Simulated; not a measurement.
# AlP monolayer: modes against uniaxial strain along the armchair direction, normal to a, with the width clamped, part 2 of 2

Wanted: the shifts of the zone-centre modes of AlP monolayer with strain.

DFT PBE, scalar-relativistic, plane waves, PAW; PAW set soft_1.

So far, highest optical mode at the zone centre (no LO-TO term) (cm⁻¹): step 4 (zone-centre response at rest) 524; step 6 (strain 5 %) 476.

### 7. A member of the series: uniaxial strain of -3 % along the armchair direction, normal to a, with the width clamped

The cell takes a uniaxial strain of -3 % along the armchair direction, normal to a, with the width clamped. The cell is held, and the atoms relax in it.

Input file input.yaml:

```yaml
crystal:
  lattice:
    - [3.9391964368, 0.0, 0.0]
    - [-1.9695982184, 3.3091008593, 0.0]
    - [0.0, 0.0, 24.4]
  atoms:
    - { symbol: Al, position: [0.3320553847, 0.6641107695, 0.4098360656] }
    - { symbol: P, position: [0.6679446153, 0.3358892305, 0.4098360656] }
  periodic: [true, true, false]
kpoints:
  mp_grid: { grid: [9, 9, 1] }
hamiltonian:
  xc: pbe
  pseudopotentials: { kind: paw, paw: { folder: soft_1 } }
scf:
  occupations: { method: fixed }
output:
  forces: true
  stress: true
  eigenvalues: true
relax:
  adjacent_minimum: "off"
  f_tol: 0.001
  max_steps: 60
```

On the command line:

```sh
$ dft run input.yaml --threads 4 --pin off --max-ram 16384MiB --backend cpu --events-out ev --progress --plain --runs-dir out
```

It took 7.3 s on 4 threads of Arm Neoverse V2, shared host; peak memory 0.54 GiB; 28 s of CPU time.

Relaxation path:

```
step  energy less that of the first step (eV)  largest force component (eV/Å)
   1                                   0.0000                          0.1599
   2                                  -0.0007                          0.0574
   3                                  -0.0008                          0.0004
   4                                  -0.0008                          0.0004
```

The run keeps the 4 symmetry operations that it works with, so distortions that break them were not tested.

This step gave:

| Item | Value |
| --- | --- |
| gap on the k-mesh | 2.219 eV |
| area per atom | 6.518 Å² |

The largest force component left is 0.43 meV/Å.

### 8. Zone-centre modes of the member: uniaxial strain of -3 % along the armchair direction, normal to a, with the width clamped

The zone-centre modes follow for uniaxial strain of -3 % along the armchair direction, normal to a, with the width clamped.

input.yaml, the sections that differ from step 7:

```yaml
crystal:
  lattice:
    - [3.9391964368, 0.0, 0.0]
    - [-1.9695982184, 3.3091008593, 0.0]
    - [0.0, 0.0, 24.4]
  atoms:
    - { symbol: Al, position: [0.3313319891, 0.6626639782, 0.4098360656] }
    - { symbol: P, position: [0.6686680109, 0.3373360218, 0.4098360656] }
  periodic: [true, true, false]
output:
  eigenvalues: true
phonons:
  method: dfpt
# kpoints, hamiltonian, scf: as in step 7
# relax: removed
```

It took 8.7 s on 4 threads; peak memory 0.71 GiB; 32 s of CPU time.

Numbers from this step:

- sum-rule residual before enforcement: 1.53e-4 eV/Å²
- highest optical mode at the zone centre (no LO-TO term): 557.9 cm⁻¹
- lowest optical zone-centre mode: -55.81 cm⁻¹

Without the LO-TO term. Patterns of degenerate modes are one choice out of their space. The modes at Γ (shares of kinetic energy by element, %) (negative means imaginary):

```
mode  frequency (cm⁻¹)  symmetry  Al %  P %
   1             -55.8        B1    53   47
   2               0.0  acoustic    47   53
   3               0.0  acoustic    47   53
   4               0.0  acoustic    47   53
   5             556.7        A1    53   47
   6             557.9        B2    53   47
```

Displacements in mode 1 (-55.8 cm⁻¹), the largest set to 1:
```
Al1  0.00  0.00  1.00
P2   0.00  0.00 -0.87
```

Displacements in mode 6 (557.9 cm⁻¹), the largest set to 1:
```
Al1  1.00  0.00  0.00
P2  -0.87  0.00  0.00
```

The lowest optical mode is imaginary, 55.8i cm⁻¹, so the energy falls along it, and the highest lies at 557.9 cm⁻¹.

For the highest optical mode at the zone centre (no LO-TO term), step 4 gave 524 cm⁻¹; this run, with strain -3 %, gives 558 cm⁻¹ (+7 %).

### 9. The series together

The members are set side by side, also those not shown above.

Energies are extrapolated to zero smearing, and E0 is that at rest; imaginary frequencies occur in the series; the cell is clamped and the atoms are relaxed. State of the crystal along the series:

```
strain (%)  E - E0 (meV/atom)  gap on mesh (eV)
        -3               14.4             2.219
        -2              6.329             2.268
        -1              1.562             2.315
         0                  0             2.319
         1               1.54             2.204
         2               6.07             2.083
         3              13.47             1.958
         4              23.63             1.829
         5              36.41             1.698
```

Optical modes are counted from below at rest and tracked from member to member by their patterns, and modes that stay within 0.3 cm⁻¹ of each other stand once; labels, where given, are those at rest, then, where named, those of the strained cell; imaginary frequencies occur in the series; the cell is clamped and the atoms are relaxed. Optical modes along the series:

```
strain (%)  optical mode 1 A2'' (cm⁻¹)  optical mode 2 E' to A1 single part (cm⁻¹)  optical mode 3 E' single part (cm⁻¹)
        -3                      -55.81                                       556.7                                 557.9
        -2                      -29.84                                       546.2                                 546.1
        -1                       33.98                                       535.2                                 534.8
         0                       54.95                                       523.8                                 523.8
         1                       68.57                                       512.1                                 513.4
         2                       78.76                                       500.1                                 503.4
         3                       86.74                                       487.9                                 493.8
         4                       93.08                                       475.4                                 484.7
         5                        98.1                                       462.7                                 476.1
```

Value and slope at zero strain of a cubic (a lower polynomial where under five rows exist) through the rows within 2 % of rest. Slopes at rest:

```
                               mode  frequency (cm⁻¹)  shift per percent of strain (cm⁻¹)
optical mode 2 E' to A1 single part             523.8                              -11.53
      optical mode 3 E' single part             523.8                               -10.7
```

### 10. Summary of results

- members: 9
- highest optical mode at the zone centre (no LO-TO term), at rest: 523.8 cm⁻¹
- optical mode 2 E' to A1 single part, shift per percent: -11.53 cm⁻¹
- optical mode 3 E' single part, shift per percent: -10.70 cm⁻¹

In words: The strain lowers the symmetry: the level at 523.8 cm⁻¹ splits, into 462.7 and 476.1 cm⁻¹ at +5 %. The fastest shift in the table of slopes is -11.5 cm⁻¹ for each percent (optical mode 2 E' to A1 single part). The width is clamped, so the contraction across the strain that a free sheet shows is left out. A mode is imaginary at strain (%) -3 and -2, where this structure is not a minimum. These are harmonic frequencies at zero temperature: anharmonic shifts, linewidths and thermal expansion are left out. The starting cell was built on a prototype and not taken from a measurement. Only the zone centre was solved, so an instability at another wavevector cannot show here. In a sheet the LO-TO splitting vanishes at the zone centre, so no such term is missing here.

[Logs are printed without paths, hosts, clocks, repeated set-up lines and the standing remarks that a program may print on its own settings, such as how far it seeks lower states.]

[Hosts, paths, dates, database ids (printed as entryN), source tags and the programs' standing remarks are cut or masked in the printed files.]
